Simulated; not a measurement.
# PtS2 (P-3m1): modes against biaxial strain in the (0001) plane, that of a and b

Aim: how do the optical modes of PtS2 (P-3m1) shift and split under this strain?

Main program and level: unnamed code; DFT PBE+D3(BJ), scalar-relativistic, plane waves, PAW; PAW set soft_1.

## Step 1: The structure

The structure is trigonal, space group P-3m1 (No. 164). Conventional cell: a = 3.543 Å, b = 3.543 Å, c = 5.039 Å, α = 90.00°, β = 90.00°, γ = 120.00°. Nearest to S lie 3 Pt at 2.34 Å. Pt has 6 S at 2.34 Å nearest. Farther neighbours and most contacts between anions are not listed.

## Step 2: A rough relaxation first

A rough relaxation comes first, because large forces or stress need no tight tolerances yet.

Input file input.yaml:

```yaml
crystal:
  lattice:
    - [3.5432, 0.0, 0.0]
    - [-1.7716, 3.0685012107, 0.0]
    - [0.0, 0.0, 5.0388]
  atoms:
    - { symbol: S, position: [0.33333333, 0.66666667, 0.227] }
    - { symbol: S, position: [0.66666667, 0.33333333, 0.773] }
    - { symbol: Pt, position: [0.0, 0.0, 0.0] }
kpoints:
  mp_grid: { grid: [6, 6, 4] }
hamiltonian:
  xc: pbe
  dispersion: d3bj
  pseudopotentials: { kind: paw, paw: { folder: soft_1 } }
scf:
  occupations: { method: gaussian, width: 0.1 }
output:
  forces: true
  stress: true
  eigenvalues: true
relax:
  adjacent_minimum: "off"
  f_tol: 0.05
  max_steps: 80
  cell: { stress_tol: 0.5 }
```

The run is started by

```
dft run input.yaml --threads 4 --pin off --max-ram 10240MiB --backend cpu --events-out ev --progress --plain --runs-dir out
```

Numbers of over 12 decimals in the logs are rounded to 6 here.

The log of the run:

```text
The last accepted step is kept in <dir> (removed where the run ends without a failure and the disk answers)
Engine: dft, aarch64-unknown-linux-gnu
Pseudopotentials: kind: paw
Pseudopotential: S, paw, valence charge 6, recommended cutoff 420 eV (normal), soft_1/S.paw
Pseudopotential: Pt, paw, valence charge 18, recommended cutoff 420 eV (normal), soft_1/Pt.paw
Functional definition: PBE
[...]
cell:  # Å, volume = 52.7524 Å³
    - [3.577977, 0, 1.2033524221587009e-17]
    - [-1.788989, 3.098619, -6.016762110793503e-18]
    - [1.7112926689891674e-17, 0, 4.758134]
  atoms:
    - { symbol: S, position: [0.333333, 0.666667, 0.254602] }
    - { symbol: S, position: [0.666667, 0.333333, 0.745398] }
    - { symbol: Pt, position: [0, 0, -5.164097034939292e-19] }
[key lines of the parts left out:]
SCF converged after 6 iterations
Free energy (F): -14331.151683 eV
Fermi energy:    12.125861 eV
P = ⅓ Tr σ = -0.2158 GPa (-2.158 kbar)
```

Run time: 2.9 s. Hardware: 4 threads of Arm Neoverse V1, shared host; peak memory 0.33 GiB; 9.6 s of CPU time.

Relaxation path:

| step | energy less that of the first step (eV) | largest force component (eV/Å) | pressure (GPa) | volume (Å³) |
| --- | --- | --- | --- | --- |
| 1 | 0.0000 | 1.2926 | 7.80 | 54.78 |
| 2 | -0.1164 | 0.2903 | 0.78 | 51.90 |
| 3 | -0.1359 | 0.0438 | -0.80 | 53.24 |
| 4 | -0.1374 | 0.0102 | -0.21 | 52.75 |
| 5* | -0.1369 | 0.0102 | -0.22 | 52.75 |

Relaxation steps marked * repeat the geometry before them on a plane-wave basis chosen anew for their cell, so energy and pressure can jump there.

The run keeps the 12 symmetry operations that it works with, so distortions that break them were not tested.

| conventional cell, symmetrised | before | after | change |
| --- | --- | --- | --- |
| a (Å) | 3.543 | 3.578 | +1.0 % |
| b (Å) | 3.543 | 3.578 | +1.0 % |
| c (Å) | 5.039 | 4.758 | -5.6 % |
| volume (Å³/atom) | 18.26 | 17.58 | -3.7 % |

The atoms that moved most (Å, as changes of fractional coordinates times the final cell):

| atom | dx | dy | dz | length |
| --- | --- | --- | --- | --- |
| S2 | 0.000 | 0.000 | -0.131 | 0.131 |
| S1 | 0.000 | 0.000 | 0.131 | 0.131 |

The relaxed structure:

```
S Pt
1.0
     3.57798    0.00000    0.00000
    -1.78899    3.09862    0.00000
     0.00000    0.00000    4.75813
S Pt
2 1
Cartesian
  0.0000 2.0657 1.2114
  1.7890 1.0329 3.5467
  0.0000 0.0000 0.0000
```

A gap read on the k-mesh alone can miss the band edges.

Numbers from this step:

| Quantity | Value |
| --- | --- |
| pressure | -0.2158 GPa |
| volume per atom | 17.58 Å³ |
| gap on the k-mesh | 0.2084 eV |

In this step the volume went from 18.26 to 17.58 Å³/atom.

## Step 3: Relaxation

The cell and atoms are relaxed, since residual forces and stress would shift the frequencies.

Input file input.yaml:

```yaml
crystal:
  lattice:
    - [3.5779774365, 0.0, 0.0]
    - [-1.7889887182, 3.0986193542, 0.0]
    - [0.0, 0.0, 4.7581335468]
  atoms:
    - { symbol: S, position: [0.3333333333, 0.6666666667, 0.2546022711] }
    - { symbol: S, position: [0.6666666667, 0.3333333333, 0.7453977289] }
    - { symbol: Pt, position: [0.0, 0.0, 0.0] }
kpoints:
  mp_grid: { grid: [12, 12, 8] }
hamiltonian:
  xc: pbe
  dispersion: d3bj
  pseudopotentials: { kind: paw, paw: { folder: soft_1 } }
scf:
  occupations: { method: gaussian, width: 0.01 }
output:
  forces: true
  stress: true
  eigenvalues: true
  write_density: true
  write_potential: true
  elf: true
  volumetric_format: npy
relax:
  adjacent_minimum: "off"
  f_tol: 0.005
  max_steps: 80
  cell: { stress_tol: 0.05 }
```

The log of the run:

```text
[...]
Crystal: 3 atoms, lattice volume = 52.752 Å³
Basis set: ecut = 420 eV, 1005 PW (Γ), exchange–correlation on 48×48×64 points (8 copies of the dense FFT grid, shifted against one another)
Bands: 19, of which v1, the nominal top of the filled ones, is band 15 counted from 1 (14 counted from 0)
Symmetry: 12 space group operations
[...]
k-points: 131 of 1152
[...]
SCF iter   1: F=—  HF=-14331.680248 eV  |F-HF|=—  |Δ(HF+E_count)|=         —  Δρ=7.83e-2  dr2=2.86e0  ethr=3.10e-3  ⟨swp⟩=6.5  Hψ=13995  notcnv=0
[...]
SCF iter   7: F=-14331.157464 eV  HF=-14331.157464 eV  |F-HF|=4.89e-8  |Δ(HF+E_count)|=   1.70e-6  Δρ=7.15e-6  dr2=2.77e-8  ethr=3.33e-10  ⟨swp⟩=12.6  Hψ=21289  notcnv=0
SCF 1 converged in 7 iterations: F = -14331.157464 eV  dr2 = 2.77e-8
[...]
relax step   1: F+E_penalty+E_count = -14331.15746372 eV  Δ(F+E_penalty+E_count) = +0.000e0 eV  max|allowed force component| = 8.123e-3 eV/Å  Δτ_max = 0.0000 Å  P = -0.279 GPa  Ω = 52.752 Å³  (7 SCF iters, dr2 threshold 1.00e-7 eV, accepted)
Crystal: 3 atoms, lattice volume = 52.216 Å³
Basis set: ecut = 420 eV, 993 PW (Γ), exchange–correlation on 48×48×64 points (8 copies of the dense FFT grid, shifted against one another)
[...]
SCF iter   6: F=-14331.159075 eV  HF=-14331.159075 eV  |F-HF|=8.73e-10  |Δ(HF+E_count)|=   6.29e-9  Δρ=1.20e-6  dr2=8.53e-10  ethr=2.79e-11  ⟨swp⟩=6.9  Hψ=16055  notcnv=0
SCF 2 converged in 6 iterations: F = -14331.159075 eV  dr2 = 8.53e-10
relax step   2: F+E_penalty+E_count = -14331.15907513 eV  Δ(F+E_penalty+E_count) = -1.611e-3 eV  max|allowed force component| = 2.552e-3 eV/Å  Δτ_max = 0.0115 Å  P = +0.013 GPa  Ω = 52.216 Å³  energy of the carried Pulay correction = +1.627e-4 eV  (6 SCF iters, dr2 threshold 3.00e-7 eV, accepted)
Crystal: 3 atoms, lattice volume = 51.742 Å³
[...]
SCF iter   6: F=-14331.159694 eV  HF=-14331.159694 eV  |F-HF|=3.82e-10  |Δ(HF+E_count)|=   1.04e-8  Δρ=1.71e-6  dr2=2.30e-9  ethr=8.47e-11  ⟨swp⟩=7.1  Hψ=16459  notcnv=0
SCF 3 converged in 6 iterations: F = -14331.159694 eV  dr2 = 2.30e-9
relax step   3: F+E_penalty+E_count = -14331.15969378 eV  Δ(F+E_penalty+E_count) = -6.186e-4 eV  max|allowed force component| = 2.231e-2 eV/Å  Δτ_max = 0.0086 Å  P = +0.068 GPa  Ω = 51.742 Å³  energy of the carried Pulay correction = +3.078e-4 eV  (6 SCF iters, dr2 threshold 2.34e-7 eV, accepted)
[...]
relax step   4: F+E_penalty+E_count = -14331.15979776 eV  Δ(F+E_penalty+E_count) = -1.040e-4 eV  max|allowed force component| = 5.912e-3 eV/Å  Δτ_max = 0.0001 Å  P = -0.015 GPa  Ω = 51.841 Å³  energy of the carried Pulay correction = +2.774e-4 eV  (6 SCF iters, dr2 threshold 1.46e-7 eV, accepted)
[...]
relax step   5: F+E_penalty+E_count = -14331.15979651 eV  Δ(F+E_penalty+E_count) = +1.254e-6 eV  max|allowed force component| = 7.041e-4 eV/Å  Δτ_max = 0.0008 Å  P = -0.000 GPa  Ω = 51.855 Å³  energy of the carried Pulay correction = +2.729e-4 eV  (6 SCF iters, accepted)
[...]
SCF iter   1: F=—  HF=-14331.159570 eV  |F-HF|=—  |Δ(HF+E_count)|=         —  Δρ=3.96e-5  dr2=1.48e-7  ethr=4.34e-7  ⟨swp⟩=3.7  Hψ=21414  notcnv=0
eigensolver tolerance schedule: the retry pair's looser diagonalisation over-reported the residual by 881.11 of it (diagonalisation noise at 0.14 of the residual, at the tolerance the schedule requests for it); recorded, not acted on — ethr = c·dr2/N_el stays at c = 1.0e-1
[...]
SCF iter   2: F=—  HF=-14331.159543 eV  |F-HF|=—  |Δ(HF+E_count)|=   2.63e-5  Δρ=2.04e-5  dr2=3.27e-8  ethr=4.92e-10  ⟨swp⟩=3.6  Hψ=5823  notcnv=0
[...]
SCF iter   6: F=-14331.159543 eV  HF=-14331.159543 eV  |F-HF|=7.28e-12  |Δ(HF+E_count)|=  3.64e-12  Δρ=1.18e-8  dr2=1.20e-13  ethr=1.00e-12  ⟨swp⟩=5.0  Hψ=11085  notcnv=0
SCF 6 converged in 6 iterations: F = -14331.159543 eV  dr2 = 1.20e-13
relax step   6: F+E_penalty+E_count = -14331.15954329 eV  Δ(F+E_penalty+E_count) = +2.532e-4 eV  max|allowed force component| = 7.681e-4 eV/Å  Δτ_max = 0.0000 Å  P = +0.001 GPa  Ω = 51.855 Å³  stress off target by 2.82e-3 GPa  SCF on the basis re-selected at this cell (its energy is not comparable with the rows above)  (6 SCF iters)
[...]
SCF converged after 6 iterations
Free energy (F): -14331.159543 eV
[...]
Internal energy: -14331.159543 eV  (E = F + TS)
E sigma→0 (E₀):  -14331.159543 eV
Fermi energy:    12.512888 eV
[...]
--- Forces (eV/Å), atoms counted from 1 ---
  atom   1  S     -0.00000000    -0.00000000     0.00076813
  atom   2  S      0.00000000     0.00000000    -0.00076813
  atom   3  Pt     0.00000000    -0.00000000     0.00000000
  max |Σ_I F_I| component: 2.17e-19 eV/Å
--- Stress (GPa, compression-positive) ---
        0.002374      -0.000000      -0.000000
       -0.000000       0.002374       0.000000
       -0.000000       0.000000      -0.002818
  P = ⅓ Tr σ = 0.0006 GPa (0.006 kbar)
--- Band table (eV; the first three rows and the last of 131) ---
  k-point 0: bands = [... 11 lower, 9.9526, 10.8349, 10.8349, 12.4857, 13.5988, 13.5988, 16.0318, 17.4210]
  k-point 1: bands = [... 11 lower, 9.9159, 10.7458, 10.7458, 12.1886, 13.7536, 13.7536, 16.2040, 17.7291]
  k-point 2: bands = [... 11 lower, 9.7659, 10.5506, 10.5506, 11.5623, 14.1265, 14.1265, 16.6908, 18.3978]
  k-point 130: bands = [... 11 lower, 7.7937, 8.6335, 9.8787, 9.8787, 14.4276, 14.4276, 19.1041, 19.8683]
--- Relaxed structure (5 steps of the walk, 5 accepted, 1 SCFs on fresh bases) ---
[...]
cell:  # Å, volume = 51.8555 Å³
    - [3.583086, -2.8908841195000815e-11, -4.866486062507633e-18]
    - [-1.791543, 3.103043, 2.4332430312538117e-18]
    - [-6.471642429253312e-18, 0, 4.663903]
  atoms:
    - { symbol: S, position: [0.333333, 0.666667, 0.258645] }
    - { symbol: S, position: [0.666667, 0.333333, 0.741355] }
    - { symbol: Pt, position: [0, 0, 0] }
```

Elapsed: 13 s, on 4 threads; peak memory 0.43 GiB.

The steps of the relaxation:

| step | energy less that of the first step (eV) | largest force component (eV/Å) | pressure (GPa) | volume (Å³) |
| --- | --- | --- | --- | --- |
| 1 | 0.0000 | 0.0081 | -0.28 | 52.75 |
| 2 | -0.0016 | 0.0026 | 0.01 | 52.22 |
| 3 | -0.0022 | 0.0223 | 0.07 | 51.74 |
| 4 | -0.0023 | 0.0059 | -0.02 | 51.84 |
| 5 | -0.0023 | 0.0007 | 0.00 | 51.86 |
| 6* | -0.0021 | 0.0008 | 0.00 | 51.86 |

Relaxation steps marked * repeat the geometry before them on a plane-wave basis chosen anew for their cell, so energy and pressure can jump there.

The run keeps the 12 symmetry operations that it works with, so distortions that break them were not tested.

| conventional cell, symmetrised | before | after | change |
| --- | --- | --- | --- |
| a (Å) | 3.578 | 3.583 | +0.1 % |
| b (Å) | 3.578 | 3.583 | +0.1 % |
| c (Å) | 4.758 | 4.664 | -2.0 % |
| volume (Å³/atom) | 17.58 | 17.29 | -1.7 % |

The atoms that moved most (Å, as changes of fractional coordinates times the final cell):

| atom | dx | dy | dz | length |
| --- | --- | --- | --- | --- |
| S1 | 0.000 | 0.000 | 0.019 | 0.019 |
| S2 | 0.000 | 0.000 | -0.019 | 0.019 |

The relaxed structure:

```cif
data_structure
_symmetry_space_group_name_H-M 'P 1'
_symmetry_Int_Tables_number 1
_cell_length_a 3.5831
_cell_length_b 3.5831
_cell_length_c 4.6639
_cell_angle_alpha 90.000
_cell_angle_beta 90.000
_cell_angle_gamma 120.000
_cell_volume 51.86
loop_
_atom_site_label
_atom_site_type_symbol
_atom_site_fract_x
_atom_site_fract_y
_atom_site_fract_z
_atom_site_occupancy
S1 S 0.33333 0.66667 0.25865 1
S2 S 0.66667 0.33333 0.74135 1
Pt3 Pt 0.00000 0.00000 0.00000 1
```

Numbers from this step:

* pressure: 6.43e-4 GPa
* volume per atom: 17.29 Å³
* gap on the k-mesh: 0.05737 eV

Valence density in the ac plane at fractional y = 0.333, with atoms of S within 0.2 Å of it. It is the smooth field of the valence electrons, not physical close to the nuclei.

Values in e/Å³, 18 rows by 14 columns, each cell a mean:
```
0.4 0.5 0.6 0.6 0.5 0.4 0.4 0.4 0.5 0.5 0.5 0.5 0.4 0.4
0.4 0.4 0.5 0.4 0.4 0.4 0.5 0.7 0.8 0.9 0.9 0.8 0.6 0.5
0.4 0.3 0.3 0.3 0.3 0.4 0.7 1.0 1.0 0.9 1.0 1.0 0.8 0.5
0.3 0.2 0.2 0.2 0.3 0.5 0.8 1.1 0.8 0.4 0.6 1.0 1.0 0.6
0.3 0.2 0.1 0.1 0.2 0.4 0.8 1.1 0.7 0.3 0.5 1.0 0.9 0.6
0.2 0.1 0.1 0.1 0.2 0.3 0.6 1.0 1.0 0.8 0.9 1.1 0.9 0.5
0.1 0.1 0.1 0.1 0.1 0.2 0.4 0.8 1.1 1.2 1.2 0.9 0.6 0.3
0.1 0.1 0.1 0.1 0.1 0.2 0.3 0.5 0.7 0.8 0.8 0.6 0.4 0.2
0.1 0.1 0.1 0.1 0.1 0.1 0.2 0.3 0.4 0.4 0.4 0.3 0.2 0.1
0.1 0.1 0.1 0.1 0.1 0.1 0.1 0.1 0.1 0.2 0.1 0.1 0.1 0.1
0.2 0.2 0.2 0.2 0.2 0.1 0.1 0.1 0.1 0.1 0.1 0.1 0.1 0.1
0.2 0.3 0.3 0.3 0.3 0.2 0.1 0.1 0.1 0.0 0.0 0.1 0.1 0.1
0.3 0.4 0.5 0.5 0.4 0.2 0.1 0.1 0.0 0.0 0.0 0.1 0.1 0.2
0.4 0.5 0.6 0.6 0.4 0.3 0.2 0.1 0.1 0.0 0.0 0.1 0.1 0.2
0.4 0.5 0.6 0.6 0.5 0.3 0.2 0.1 0.1 0.0 0.1 0.1 0.1 0.2
0.4 0.6 0.7 0.6 0.5 0.3 0.2 0.1 0.1 0.1 0.1 0.1 0.2 0.2
0.4 0.6 0.7 0.7 0.5 0.3 0.2 0.2 0.1 0.1 0.1 0.1 0.2 0.3
0.5 0.6 0.7 0.7 0.5 0.4 0.3 0.2 0.2 0.2 0.2 0.2 0.2 0.3
```
Columns run along a (3.6 Å), rows up along c (4.7 Å). Atoms in or near the plane, at fractional coordinates: S at (0.67, 0.74).

ELF in the ac plane at fractional y = 0.333, with atoms of S within 0.2 Å of it. It is the smooth field of the valence electrons, not physical close to the nuclei.

Values, 18 rows by 14 columns, each cell a mean:
```
0.25 0.29 0.34 0.32 0.26 0.28 0.39 0.55 0.61 0.61 0.61 0.58 0.47 0.32
0.29 0.28 0.31 0.29 0.28 0.39 0.60 0.74 0.72 0.65 0.68 0.74 0.69 0.50
0.38 0.27 0.26 0.26 0.32 0.54 0.76 0.79 0.58 0.36 0.46 0.73 0.80 0.67
0.47 0.26 0.20 0.22 0.37 0.64 0.81 0.68 0.24 0.02 0.08 0.52 0.80 0.76
0.48 0.23 0.14 0.17 0.37 0.65 0.80 0.64 0.19 0.02 0.05 0.46 0.78 0.77
0.43 0.17 0.08 0.11 0.31 0.62 0.80 0.76 0.49 0.28 0.36 0.67 0.81 0.75
0.29 0.09 0.04 0.06 0.19 0.50 0.77 0.88 0.88 0.87 0.87 0.88 0.84 0.66
0.15 0.06 0.05 0.05 0.10 0.30 0.62 0.86 0.91 0.93 0.92 0.88 0.75 0.46
0.09 0.09 0.12 0.11 0.08 0.13 0.32 0.66 0.83 0.88 0.86 0.74 0.48 0.21
0.16 0.29 0.39 0.35 0.21 0.11 0.10 0.24 0.43 0.54 0.50 0.31 0.15 0.10
0.33 0.51 0.60 0.56 0.41 0.22 0.10 0.07 0.12 0.16 0.14 0.09 0.08 0.14
0.48 0.64 0.70 0.68 0.55 0.35 0.15 0.05 0.04 0.03 0.03 0.04 0.09 0.23
0.56 0.69 0.75 0.73 0.61 0.43 0.22 0.07 0.03 0.02 0.02 0.05 0.13 0.32
0.55 0.68 0.74 0.72 0.60 0.43 0.24 0.08 0.03 0.02 0.02 0.06 0.15 0.32
0.47 0.59 0.64 0.62 0.52 0.38 0.22 0.09 0.04 0.02 0.03 0.06 0.15 0.29
0.33 0.38 0.41 0.40 0.35 0.28 0.19 0.10 0.06 0.05 0.05 0.08 0.14 0.23
0.26 0.29 0.30 0.29 0.27 0.23 0.18 0.14 0.13 0.13 0.13 0.13 0.16 0.21
0.24 0.28 0.31 0.30 0.26 0.23 0.22 0.26 0.30 0.33 0.32 0.27 0.23 0.22
```
Columns run along a (3.6 Å), rows up along c (4.7 Å). Atoms in or near the plane, at fractional coordinates: S at (0.67, 0.74).

Electrostatic potential energy in the ac plane at fractional y = 0.333, with atoms of S within 0.2 Å of it. With pseudopotentials it is smooth inside the atoms' cores, unlike the true potential.

Values in eV, 18 rows by 14 columns, each cell a mean:
```
  9   6   4   5   8  10  11   9   6   4   5   8  10  11
 10   9   8   8   9  10   8   0 -10 -16 -13  -3   6  10
 11  11  11  11  11  10   4 -15 -27 -29 -29 -21  -4   8
 12  13  13  13  12   9  -2 -27 -28 -23 -26 -29 -14   4
 12  14  15  14  13   9  -4 -28 -27 -19 -22 -30 -16   4
 13  15  15  15  14  10   0 -23 -30 -27 -28 -27 -10   6
 14  15  16  16  15  13   8  -6 -19 -25 -23 -12   3  11
 15  16  16  16  15  14  12   7   1  -3  -1   5  10  13
 16  16  16  16  16  15  15  13  11  10  11  12  14  15
 15  15  15  15  15  15  15  15  15  15  15  15  15  15
 14  13  13  13  14  15  15  16  16  16  16  16  16  15
 13  12  11  11  12  14  15  16  16  16  16  16  15  14
 12  10   9   9  11  13  14  15  16  16  16  16  15  14
 11   9   8   8  10  12  14  15  16  16  16  15  15  13
 11   9   7   8  10  12  14  15  15  16  15  15  14  13
 10   7   6   7   9  11  13  15  15  15  15  15  14  12
  9   6   4   5   8  11  13  14  14  14  14  14  13  12
  8   5   2   3   7  10  12  13  13  12  12  13  13  11
```
Columns run along a (3.6 Å; values clipped at the 3rd and 97th percentile), rows up along c (4.7 Å). Atoms in or near the plane, at fractional coordinates: S at (0.67, 0.74).

In this step the volume went from 17.58 to 17.29 Å³/atom.

## Step 4: Tight relaxation

Phonons need small forces and stress, so the relaxation is finished with tight tolerances on 12×12×8 k points.

input.yaml, the sections that differ from step 3:

```yaml
crystal:
  lattice:
    - [3.5830859634, 0.0, 0.0]
    - [-1.7915429817, 3.1030434682, 0.0]
    - [0.0, 0.0, 4.6639029698]
  atoms:
    - { symbol: S, position: [0.3333333333, 0.6666666667, 0.2586451416] }
    - { symbol: S, position: [0.6666666667, 0.3333333333, 0.7413548584] }
    - { symbol: Pt, position: [0.0, 0.0, 0.0] }
output:
  forces: true
  stress: true
  eigenvalues: true
relax:
  adjacent_minimum: "off"
  f_tol: 0.001
  max_steps: 60
  cell: { stress_tol: 0.01 }
# kpoints, hamiltonian, scf: as in step 3
```

The log of the run:

```text
[...]
Crystal: 3 atoms, lattice volume = 51.855 Å³
Basis set: ecut = 420 eV, 993 PW (Γ), exchange–correlation on 48×48×64 points (8 copies of the dense FFT grid, shifted against one another)
Bands: 19, of which v1, the nominal top of the filled ones, is band 15 counted from 1 (14 counted from 0)
Symmetry: 12 space group operations
[...]
k-points: 131 of 1152
[...]
--- Relaxed structure (1 steps of the walk, 1 accepted, 1 SCFs on fresh bases) ---
[...]
cell:  # Å, volume = 51.8555 Å³
    - [3.583086, 0.0, 0.0]
    - [-1.791543, 3.103043, 0.0]
    - [0.0, 0.0, 4.6639029698]
  atoms:
    - { symbol: S, position: [0.333333, 0.666667, 0.2586451416] }
    - { symbol: S, position: [0.666667, 0.333333, 0.7413548584] }
    - { symbol: Pt, position: [0.0, 0.0, 0.0] }
[key lines of the parts left out:]
SCF converged after 8 iterations
Free energy (F): -14331.159543 eV
Fermi energy:    12.512888 eV
P = ⅓ Tr σ = 0.0006 GPa (0.006 kbar)
```

Run time: 4.8 s. Hardware: 4 threads; peak memory 0.42 GiB; 18 s of CPU time.

Little changed from the start: no atom moved by 0.005 Å and no cell edge by 0.1 %.

The largest force component left is 0.77 meV/Å and the pressure is 0.001 GPa, within the tolerances set. The cell now holds 17.29 Å³/atom.

(Continued in part 2 of 3.)

[Logs are printed without paths, hosts, clocks, repeated set-up lines and the standing remarks that a program may print on its own settings, such as how far it seeks lower states.]

[Hosts, paths, dates, database ids (printed as entryN), source tags and the programs' standing remarks are cut or masked in the printed files.]
